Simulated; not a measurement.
# SnI2 (model cell, started as fluorite), mode at q = (0, -0.5, -0.5) of 52.3i cm⁻¹, pattern of space group no. 59: energy from the parent against largest atomic shift, fitted and tested on a withheld row

System: SnI2 (model cell, started as fluorite), mode at q = (0, -0.5, -0.5) of 52.3i cm⁻¹, pattern of space group no. 59, 2 Sn and 4 I in the cell. Cell as run: a = 5.536, b = 5.536, c = 7.829 Å, angles 90.0, 90.0, 90.0°, 6 atoms. From the study “What SnI2 (model cell, started as fluorite) distorts into”.

Method: DFT r2SCAN, scalar-relativistic, plane waves, PAW. Settings shared by all rows: cutoff 500 eV. Each path keeps the symmetry of its pattern, so a lower phase may lie along a pattern not tried. Spin-orbit coupling is left out, which can matter for the heavy elements here. The starting cell was built on a prototype and not taken from a measurement, so the phase need not exist.

The table, with one value held back:

```csv
largest atomic shift (Å),energy from the parent (meV/atom)
0,0.00
0.04,-0.33
0.08,-1.30
0.14,?
0.22,-8.33
0.32,-13.80
0.45,-14.24
0.6,7.75
```

**Question.** Choose a law, fit it, and give the withheld energy from the parent (largest atomic shift = 0.14 Å).

**Law.** Measured from the parent, where it is zero, the energy is expanded in even powers of the amplitude, as for a mode whose two signs are alike. In symbols, E = c2 u² + c4 u⁴ + c6 u⁶, with energy from the parent in meV/atom.

**Fit.** Least squares on 6 rows gives c2 = -206.049, c4 = 719.516 and c6 = -242.674.

```
largest atomic shift (Å)  computed      fit  computed − fit
                    0.04     -0.33   -0.328          -0.002
                    0.08     -1.30   -1.289          -0.011
                    0.22     -8.33   -8.315          -0.015
                    0.32    -13.80  -13.815           0.015
                    0.45    -14.24  -14.235          -0.005
                     0.6      7.75    7.749           0.001
```

The quadratic term is negative, so the parent is unstable along this mode; the fit's minimum lies at u = 0.394 Å, 15.6 meV/atom down.

**Prediction.** At largest atomic shift = 0.14 Å the law predicts -3.764 meV/atom. The computed value is -3.78 meV/atom, 0.016 below the prediction (0.4 % of it). The row lies between fitted rows, so this is an interpolation. The miss is 1.6 times the rms residual of the fit, 0.010.

Measured cost of this study's runs, whether or not they are used above (r2SCAN, SnI2, cutoff 500 eV), all on 4 threads of Arm Neoverse V1, shared host:

| run | atoms | k-mesh | q-mesh | runs | wall time |
| --- | --- | --- | --- | --- | --- |
| SCF | 3 | 4×4×4 | – | 1 | 2.9 s |
| cell relaxation | 3 | 6×6×6 | – | 1 | 8.2 s |
| cell relaxation | 3 | 8×8×8 | – | 1 | 12 s |
| DFPT phonons | 3 | 8×8×8 | – | 1 | 5.3 min |
| DFPT phonons | 3 | 8×8×8 | 2×2×2 | 1 | 10 min |
| SCF | 6 | 4×4×4 | – | 8 | 8.9 to 18 s each |

[Logs are printed without paths, hosts, clocks, repeated set-up lines and the standing remarks that a program may print on its own settings, such as how far it seeks lower states.]

[Hosts, paths, dates, database ids (printed as entryN), source tags and the programs' standing remarks are cut or masked in the printed files.]
